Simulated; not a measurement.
# Gaps and decay in BeTe/ZnS stacks, part 2 of 5

How do the layer thicknesses change the gap of BeTe/ZnS? The crystals are BeTe zinc blende(001) and ZnS zinc blende(001), on a common net of side 4.002 Å (+0.0 % and +3.9 % against typed lattice constants near PBE's). Layer spacings come from each crystal relaxed along the normal on that net, and the joins take bond lengths estimated from both crystals. The stacks are then relaxed. The first steps treat the bulk crystals alone.

PBE DFT, plane waves, PAW files (the session's first sound run).

So far, gap on path (eV): step 3 (band edges, strain -0.0001, crystal BeTe zinc blende(001)) 2.02.

### Step 4. Relaxing along the normal, strain 0.0385, crystal ZnS zinc blende(001)

System of this step: ZnS. Symmetry: I-4m2, No. 119, tetragonal system. The conventional cell has a = 4.002 Å, b = 4.002 Å, c = 5.303 Å, α = 90.00°, β = 90.00°, γ = 90.00°. Nearest to Zn lie 4 S at 2.40 Å. S has 4 Zn at 2.40 Å nearest. Farther neighbours and most contacts between anions are not listed.

The crystal is held to the common net and relaxed along the normal.

input.yaml

```yaml
crystal:
  lattice:
    - [4.002, 0.0, 0.0]
    - [0.0, 4.002, 0.0]
    - [0.0, 0.0, 5.3032221264]
  atoms:
    - { symbol: Zn, position: [0.0, 0.0, 0.0] }
    - { symbol: S, position: [0.5, 0.0, 0.25] }
    - { symbol: Zn, position: [0.5, 0.5, 0.5] }
    - { symbol: S, position: [0.0, 0.5, 0.75] }
kpoints:
  mp_grid: { grid: [6, 6, 4] }
scf:
  occupations: { method: fixed }
  max_iter: 120
hamiltonian:
  xc: pbe
output: {}
relax:
  f_tol: 0.01
  max_steps: 40
  cell: { fix: [a, b, angles] }
```

On the command line:

```bash
$ dft run input.yaml --threads 4 --pin off --max-ram 10240MiB --backend cpu --events-out ev --progress --plain --runs-dir out
```

Numbers of over 12 decimals in the logs are rounded to 6 here.

The log of the run:

```text
[...]
Crystal: 4 atoms, lattice volume = 84.936 Å³
Basis set: ecut = 420 eV, 1625 PW (Γ), exchange–correlation on 54×54×72 points (8 copies of the dense FFT grid, shifted against one another)
Bands: 22, of which v1, the nominal top of the filled ones, is band 18 counted from 1 (17 counted from 0)
Symmetry: 16 space group operations
[...]
k-points: 30 of 144 (time reversal used)
[...]
SCF iter   1: F=—  HF=-8445.392241 eV  |F-HF|=—  |Δ(HF+E_count)|=         —  Δρ=5.96e-4  dr2=4.53e-4  ethr=1.77e-3  ⟨swp⟩=5.0  Hψ=2708  notcnv=0  defer=50
[...]
SCF iter   7: F=-8445.392950 eV  HF=-8445.392950 eV  |F-HF|=3.19e-9  |Δ(HF+E_count)|=   2.97e-7  Δρ=3.94e-6  dr2=1.01e-8  ethr=2.78e-10  ⟨swp⟩=4.0  Hψ=2400  notcnv=0
SCF 1 converged in 7 iterations: F = -8445.392950 eV  dr2 = 1.01e-8
[...]
relax step   1: F+E_penalty+E_count = -8445.39294983 eV  Δ(F+E_penalty+E_count) = +0.000e0 eV  max|allowed force component| = 1.726e-16 eV/Å  Δτ_max = 0.0000 Å  P = -3.285 GPa  Ω = 84.936 Å³  fix = [a, b, alpha, beta, gamma]  reactions: a -4.101, b -4.101 GPa  (7 SCF iters, dr2 threshold 1.00e-7 eV, accepted)
Crystal: 4 atoms, lattice volume = 83.821 Å³
Basis set: ecut = 420 eV, 1617 PW (Γ), exchange–correlation on 54×54×72 points (8 copies of the dense FFT grid, shifted against one another)
[...]
SCF iter   1: F=—  HF=-8445.401354 eV  |F-HF|=—  |Δ(HF+E_count)|=         —  Δρ=6.44e-4  dr2=3.33e-4  ethr=9.40e-7  ⟨swp⟩=2.4  Hψ=3600  notcnv=0  defer=30
automatic band count: iteration 1 solves 21 bands in place of 22: the levels show a gap, and the empty bands left out lie too high to hold charge; the band table lists the bands solved (type scf.n_extra_bands for more)
[...]
SCF iter   2: F=—  HF=-8445.401429 eV  |F-HF|=—  |Δ(HF+E_count)|=   7.50e-5  Δρ=3.87e-4  dr2=1.36e-4  ethr=9.24e-7  ⟨swp⟩=1.0  Hψ=630  notcnv=0  defer=30
[...]
SCF iter   6: F=-8445.401449 eV  HF=-8445.401449 eV  |F-HF|=3.84e-8  |Δ(HF+E_count)|=   6.34e-7  Δρ=4.05e-6  dr2=1.72e-8  ethr=1.11e-9  ⟨swp⟩=4.0  Hψ=2370  notcnv=0
SCF 2 converged in 6 iterations: F = -8445.401449 eV  dr2 = 1.72e-8
relax step   2: F+E_penalty+E_count = -8445.40144880 eV  Δ(F+E_penalty+E_count) = -8.499e-3 eV  max|allowed force component| = 1.154e-16 eV/Å  Δτ_max = 0.0000 Å  P = -2.581 GPa  Ω = 83.821 Å³  energy of the carried Pulay correction = +3.920e-4 eV  fix = [a, b, alpha, beta, gamma]  reactions: a -3.535, b -3.535 GPa  (6 SCF iters, dr2 threshold 4.00e-7 eV, accepted)
Crystal: 4 atoms, lattice volume = 83.057 Å³
Basis set: ecut = 420 eV, 1609 PW (Γ), exchange–correlation on 54×54×72 points (8 copies of the dense FFT grid, shifted against one another)
[...]
SCF iter   5: F=-8445.403293 eV  HF=-8445.403293 eV  |F-HF|=1.97e-7  |Δ(HF+E_count)|=   6.58e-7  Δρ=1.65e-5  dr2=2.17e-7  ethr=1.11e-9  ⟨swp⟩=3.5  Hψ=2930  notcnv=0
SCF 3 converged in 5 iterations: F = -8445.403293 eV  dr2 = 2.17e-7
relax step   3: F+E_penalty+E_count = -8445.40329307 eV  Δ(F+E_penalty+E_count) = -1.844e-3 eV  max|allowed force component| = 1.726e-16 eV/Å  Δτ_max = 0.0000 Å  P = -2.072 GPa  Ω = 83.057 Å³  energy of the carried Pulay correction = +6.637e-4 eV  fix = [a, b, alpha, beta, gamma]  reactions: a -3.115, b -3.115 GPa  (5 SCF iters, dr2 threshold 4.00e-7 eV, accepted)
[...]
SCF iter   7: F=-8445.402630 eV  HF=-8445.402630 eV  |F-HF|=3.64e-12  |Δ(HF+E_count)|=  1.53e-10  Δρ=6.59e-8  dr2=2.04e-12  ethr=1.00e-12  ⟨swp⟩=4.1  Hψ=2408  notcnv=0
SCF 4 converged in 7 iterations: F = -8445.402630 eV  dr2 = 2.04e-12
relax step   4: F+E_penalty+E_count = -8445.40262998 eV  Δ(F+E_penalty+E_count) = +6.631e-4 eV  max|allowed force component| = 1.717e-16 eV/Å  Δτ_max = 0.0000 Å  P = -2.072 GPa  Ω = 83.057 Å³  fix = [a, b, alpha, beta, gamma]  reactions: a -3.115, b -3.115 GPa  stress off target by 1.38e-2 GPa on what of the cell is left free  SCF on the basis re-selected at this cell (its energy is not comparable with the rows above)  (7 SCF iters)
basis re-selected at this cell: Δ(F+E_penalty+E_count) = +6.631e-4 eV, ΔP = -0.001 GPa vs the last step (what re-selecting the basis moved, of the pressure what is left beyond the Pulay correction that the steps carried, after the strain that the cell walked since its last selection, with what the two solves' SCF thresholds leave and, on support functions, any second-order correction that the steps lacked; it is no m [...]
SCF converged after 7 iterations
Free energy (F): -8445.402630 eV
[...]
Internal energy: -8445.402630 eV  (E = F + TS)
E sigma→0 (E₀):  -8445.402630 eV
Fermi energy:    5.296553 eV
[...]
--- Stress (GPa, compression-positive) ---
       -3.115388       0.000000       0.000000
        0.000000      -3.115388       0.000000
        0.000000       0.000000       0.013826
  P = ⅓ Tr σ = -2.0723 GPa (-20.723 kbar)
--- Relaxed structure (3 steps of the walk, 3 accepted, 1 SCFs on fresh bases) ---
[...]
cell:  # Å, volume = 83.0567 Å³
    - [4.002, 0, 0]
    - [0, 4.002, 0]
    - [0, 0, 5.185859]
  atoms:
    - { symbol: Zn, position: [0, 0, 0] }
    - { symbol: S, position: [0.5, 0, 0.25] }
    - { symbol: Zn, position: [0.5, 0.5, 0.5] }
    - { symbol: S, position: [0, 0.5, 0.75] }
```

It took 5.7 s on 4 threads of Arm Neoverse V1, shared host; peak memory 0.35 GiB; 21 s of CPU time.

Step by step:

| step | energy less that of the first step (eV) | largest force component (eV/Å) | pressure (GPa) | volume (Å³) |
| --- | --- | --- | --- | --- |
| 1 | 0.0000 | 0.0000 | -3.29 | 84.94 |
| 2 | -0.0085 | 0.0000 | -2.58 | 83.82 |
| 3 | -0.0103 | 0.0000 | -2.07 | 83.06 |
| 4* | -0.0097 | 0.0000 | -2.07 | 83.06 |

Relaxation steps marked * repeat the geometry before them on a plane-wave basis chosen anew for their cell, so energy and pressure can jump there.

The run keeps the 16 symmetry operations that it works with, so distortions that break them were not tested.

```
conventional cell, symmetrised  before  after  change
                         a (Å)   4.002  4.002  +0.0 %
                         b (Å)   4.002  4.002  +0.0 %
                         c (Å)   5.303  5.186  -2.2 %
              volume (Å³/atom)   21.23  20.76  -2.2 %
```

Final coordinates:

```xyz
4
Lattice="4.0020 0.0000 0.0000 0.0000 4.0020 0.0000 0.0000 0.0000 5.1859" Properties=species:S:1:pos:R:3 pbc="T T T"
Zn    0.0000    0.0000    0.0000
S     2.0010    0.0000    1.2965
Zn    2.0010    2.0010    2.5929
S     0.0000    2.0010    3.8894
```

Numbers from this step:

```yaml
free_energy: -8445.4026 eV
fermi_energy: 5.297 eV
pressure: -2.072 GPa
```

The cell shrank by 2.2 % in volume.

### Step 5. The bulk crystal and its band edges, strain 0.0385, crystal ZnS zinc blende(001)

The band edges of the next crystal.

input.yaml

```yaml
crystal:
  lattice:
    - [4.002, 0.0, 0.0]
    - [0.0, 4.002, 0.0]
    - [0.0, 0.0, 5.1858588981]
  atoms:
    - { symbol: Zn, position: [0.0, 0.0, 0.0] }
    - { symbol: S, position: [0.5, 0.0, 0.25] }
    - { symbol: Zn, position: [0.5, 0.5, 0.5] }
    - { symbol: S, position: [0.0, 0.5, 0.75] }
kpoints:
  mp_grid: { grid: [6, 6, 6] }
  band_path: { path: [VBM, CBM], npoints: 24 }
scf:
  occupations: { method: fixed }
  max_iter: 120
hamiltonian:
  xc: pbe
output:
  eigenvalues: true
checkpoint:
  write: ZnS.run
  compress: false
  write_wavefunctions: false
```

The log of the run:

```text
[...]
Crystal: 4 atoms, lattice volume = 83.057 Å³
Basis set: ecut = 420 eV, 1609 PW (Γ)
Bands: 22, of which v1, the nominal top of the filled ones, is band 18 counted from 1 (17 counted from 0)
Symmetry: 16 space group operations
[...]
k-points: 40 of 216 (time reversal used)
[...]
SCF iter   1: F=—  HF=-8445.402562 eV  |F-HF|=—  |Δ(HF+E_count)|=         —  Δρ=5.79e-4  dr2=4.03e-4  ethr=1.77e-3  ⟨swp⟩=5.0  Hψ=3690  notcnv=0  defer=72
[...]
SCF iter   7: F=-8445.403004 eV  HF=-8445.403004 eV  |F-HF|=2.17e-9  |Δ(HF+E_count)|=   2.07e-7  Δρ=3.39e-6  dr2=7.84e-9  ethr=2.78e-10  ⟨swp⟩=4.0  Hψ=2804  notcnv=0
SCF 1 converged in 7 iterations: F = -8445.403004 eV  dr2 = 7.84e-9
[...]
SCF converged after 7 iterations
Free energy (F): -8445.403004 eV
[...]
Internal energy: -8445.403004 eV  (E = F + TS)
E sigma→0 (E₀):  -8445.403004 eV
Fermi energy:    5.296368 eV
[...]
--- Band table (eV; the first three rows and the last of 40) ---
  k-point 0: bands = [... 14 lower, 2.8312, 5.0473, 5.0473, 5.2964, 6.9986, 8.4282, 8.6537, 11.5853]
  k-point 1: bands = [... 14 lower, 2.9592, 4.6786, 4.8601, 4.8601, 7.6985, 8.4998, 8.8989, 11.1570]
  k-point 2: bands = [... 14 lower, 3.3156, 3.7252, 4.3936, 4.3936, 8.7777, 8.8143, 9.3955, 10.3189]
  k-point 39: bands = [... 14 lower, 2.5995, 2.5995, 2.6865, 2.6865, 11.2072, 11.2072, 11.2236, 11.2236]
```

Wall time 6.4 s (4 threads); peak memory 0.34 GiB; 24 s of CPU time.

Numbers from this step:

| Quantity | Value |
| --- | --- |
| free energy | -8445.4030 eV |
| Fermi energy | 5.296 eV |
| gap on the k-mesh | 1.702 eV |
| gap on path | 1.702 eV, by band count; negative where bands overlap |
| edge places on path | 0, 0 1/A along the path |

Levels at VBM (eV): -6.31, -6.31, -6.29, -6.27, -6.01, -6.01, -5.88, -5.86, -5.79, -5.59, -4.17, -2.47, -2.47, -0.25, -0.25, 0.00, 1.70, 3.13, 3.36, 6.29.

The searched edges give 1.70 eV, as on the mesh.

### Step 6. Relaxation, stack BeTe 4 / ZnS 4, atomic layers of each crystal 4×4

System of this step: BeTe (4) / ZnS (4). The cell holds 8 atoms: 2 Te, 2 Be, 2 S and 2 Zn. Its edges and angles: a = 4.002 Å, b = 4.002 Å, c = 10.786 Å, α = 90.0°, β = 90.0°, γ = 90.0°. Regions: 0: BeTe, 4 atoms (2 Te and 2 Be); 1: ZnS, 4 atoms (2 S and 2 Zn). The structure's axis is c.

The stack is relaxed at a fixed cell, since the spacings at the joins were only estimated. The total length stays as laid.

input.yaml

```yaml
crystal:
  lattice:
    - [4.002, 0.0, 0.0]
    - [0.0, 4.002, 0.0]
    - [0.0, 0.0, 10.7855847646]
  atoms:
    - { symbol: Te, position: [0.5, 0.0, 0.0] }
    - { symbol: Be, position: [0.5, 0.5, 0.1313532524] }
    - { symbol: Te, position: [0.0, 0.5, 0.2627065048] }
    - { symbol: Be, position: [0.0, 0.0, 0.3940597572] }
    - { symbol: S, position: [0.5, 0.0, 0.4695267742] }
    - { symbol: Zn, position: [0.5, 0.5, 0.5897302451] }
    - { symbol: S, position: [0.0, 0.5, 0.709933716] }
    - { symbol: Zn, position: [0.0, 0.0, 0.8301371869] }
kpoints:
  mp_grid: { grid: [6, 6, 2] }
scf:
  occupations: { method: fixed }
  max_iter: 120
hamiltonian:
  xc: pbe
output:
  eigenvalues: false
  forces: true
relax:
  f_tol: 0.02
  max_steps: 40
```

The log of the run:

```text
settings of this run that can trade accuracy for cost: output.eigenvalues: false. Do not mix this run's numbers with those of runs without the same settings; the input reference describes each key
[...]
Crystal: 8 atoms, lattice volume = 172.742 Å³
Basis set: ecut = 420 eV, 3349 PW (Γ), exchange–correlation on 54×54×150 points (8 copies of the dense FFT grid, shifted against one another)
Bands: 44, of which v1, the nominal top of the filled ones, is band 36 counted from 1 (35 counted from 0)
Symmetry: 4 space group operations
[...]
k-points: 32 of 72
[...]
SCF iter   1: F=—  HF=-22592.051888 eV  |F-HF|=—  |Δ(HF+E_count)|=         —  Δρ=1.21e-3  dr2=1.47e-2  ethr=1.77e-3  ⟨swp⟩=5.5  Hψ=5319  notcnv=0  defer=179
[...]
SCF iter   6: F=-22592.048451 eV  HF=-22592.048451 eV  |F-HF|=9.77e-8  |Δ(HF+E_count)|=   2.16e-6  Δρ=2.61e-5  dr2=1.22e-6  ethr=9.59e-9  ⟨swp⟩=3.2  Hψ=5320  notcnv=0
SCF 1 converged in 6 iterations: F = -22592.048451 eV  dr2 = 1.22e-6
[...]
relax step   1: F+E_penalty+E_count = -22592.04845127 eV  Δ(F+E_penalty+E_count) = +0.000e0 eV  max|allowed force component| = 8.492e-1 eV/Å  Δτ_max = 0.0000 Å  (6 SCF iters, dr2 threshold 1.00e-5 eV, accepted)
[...]
SCF iter   6: F=-22592.135494 eV  HF=-22592.135486 eV  |F-HF|=7.33e-6  |Δ(HF+E_count)|=   5.07e-5  Δρ=6.08e-5  dr2=9.98e-6  ethr=6.26e-8  ⟨swp⟩=3.0  Hψ=5373  notcnv=0
SCF 2 converged in 6 iterations: F = -22592.135494 eV  dr2 = 9.98e-6
[...]
relax step   2: F+E_penalty+E_count = -22592.13549352 eV  Δ(F+E_penalty+E_count) = -8.704e-2 eV  max|allowed force component| = 5.961e-1 eV/Å  Δτ_max = 0.1950 Å  (6 SCF iters, dr2 threshold 4.51e-5 eV, accepted)
SCF iter   1: F=—  HF=-22592.215381 eV  |F-HF|=—  |Δ(HF+E_count)|=         —  Δρ=4.43e-3  dr2=2.16e-2  ethr=2.88e-4  ⟨swp⟩=4.9  Hψ=3674  notcnv=0  defer=94
[...]
SCF iter   5: F=-22592.211364 eV  HF=-22592.211361 eV  |F-HF|=2.84e-6  |Δ(HF+E_count)|=   1.92e-5  Δρ=6.56e-5  dr2=1.53e-5  ethr=3.08e-8  ⟨swp⟩=3.1  Hψ=5604  notcnv=0
SCF 3 converged in 5 iterations: F = -22592.211364 eV  dr2 = 1.53e-5
relax step   3: F+E_penalty+E_count = -22592.21136376 eV  Δ(F+E_penalty+E_count) = -7.587e-2 eV  max|allowed force component| = 1.435e-1 eV/Å  Δτ_max = 0.0819 Å  (5 SCF iters, dr2 threshold 2.22e-5 eV, accepted)
[...]
relax step   4: F+E_penalty+E_count = -22592.21440263 eV  Δ(F+E_penalty+E_count) = -3.039e-3 eV  max|allowed force component| = 3.166e-2 eV/Å  Δτ_max = 0.0141 Å  (6 SCF iters, dr2 threshold 1.29e-6 eV, accepted)
SCF iter   1: F=—  HF=-22592.214486 eV  |F-HF|=—  |Δ(HF+E_count)|=         —  Δρ=2.10e-4  dr2=3.96e-5  ethr=1.11e-6  ⟨swp⟩=3.2  Hψ=2809  notcnv=0  defer=96
[...]
SCF iter   5: F=-22592.214561 eV  HF=-22592.214561 eV  |F-HF|=5.65e-9  |Δ(HF+E_count)|=   6.46e-8  Δρ=3.09e-6  dr2=2.98e-8  ethr=1.39e-10  ⟨swp⟩=4.8  Hψ=4757  notcnv=0
SCF 5 converged in 5 iterations: F = -22592.214561 eV  dr2 = 2.98e-8
relax step   5: F+E_penalty+E_count = -22592.21456110 eV  Δ(F+E_penalty+E_count) = -1.585e-4 eV  max|allowed force component| = 6.286e-3 eV/Å  Δτ_max = 0.0046 Å  (5 SCF iters, accepted)
SCF converged after 5 iterations
Free energy (F): -22592.214561 eV
[...]
Internal energy: -22592.214561 eV  (E = F + TS)
E sigma→0 (E₀):  -22592.214561 eV
Fermi energy:    6.744323 eV
[...]
--- Forces (eV/Å), atoms counted from 1 ---
  atom   1  Te     0.00000000     0.00000000     0.00298729
  atom   2  Be    -0.00000000     0.00000000    -0.00159509
  atom   3  Te    -0.00000000     0.00000000    -0.00377119
  atom   4  Be     0.00000000     0.00000000     0.00342859
  atom   5  S      0.00000000     0.00000000     0.00061137
  atom   6  Zn     0.00000000     0.00000000     0.00279745
  atom   7  S      0.00000000     0.00000000     0.00184506
  atom   8  Zn    -0.00000000     0.00000000    -0.00628307
  max |Σ_I F_I| component: 2.04e-5 eV/Å
--- Relaxed structure (5 steps of the walk, 5 accepted, 0 SCFs on fresh bases) ---
  F+E_penalty+E_count = -22592.21456110 eV   max|allowed force component| = 6.286e-3 eV/Å
  atoms:
    - { symbol: Te, position: [0.5, 0.0, -0.0057238] }
    - { symbol: Be, position: [0.5, 0.5, 0.122513] }
    - { symbol: Te, position: [-4.504746571229095e-18, 0.5, 0.252670] }
    - { symbol: Be, position: [-4.9568387781198626e-18, 0.0, 0.383015] }
    - { symbol: S, position: [0.5, 0.0, 0.478674] }
    - { symbol: Zn, position: [0.5, 0.5, 0.599076] }
    - { symbol: S, position: [3.94076667852431e-18, 0.5, 0.718714] }
    - { symbol: Zn, position: [3.757704000857843e-18, 0.0, 0.838510] }
[...]
```

Elapsed: 24 s, on 4 threads; peak memory 0.56 GiB; 95 s of CPU time.

Step by step:

```
step  energy less that of the first step (eV)  largest force component (eV/Å)
   1                                   0.0000                          0.8492
   2                                  -0.0870                          0.5961
   3                                  -0.1629                          0.1435
   4                                  -0.1660                          0.0317
   5                                  -0.1661                          0.0063
```

The run keeps the 4 symmetry operations that it works with, so distortions that break them were not tested.

The atoms that moved most (Å):

```
atom     dx     dy      dz  length
 Be4  0.000  0.000  -0.119   0.119
 Te3  0.000  0.000  -0.108   0.108
 Zn6  0.000  0.000   0.101   0.101
  S5  0.000  0.000   0.099   0.099
 Be2  0.000  0.000  -0.095   0.095
  S7  0.000  0.000   0.095   0.095
 Zn8  0.000  0.000   0.090   0.090
 Te1  0.000  0.000  -0.062   0.062
```

This step gave:

```
free energy  : -22592.2146 eV
Fermi energy : 6.744 eV
```

The largest force component on a free atom ends at 0.0063 eV/Å.

[end of part 2 of 5]

[Logs are printed without paths, hosts, clocks, repeated set-up lines and the standing remarks that a program may print on its own settings, such as how far it seeks lower states.]

[Hosts, paths, dates, database ids (printed as entryN), source tags and the programs' standing remarks are cut or masked in the printed files.]
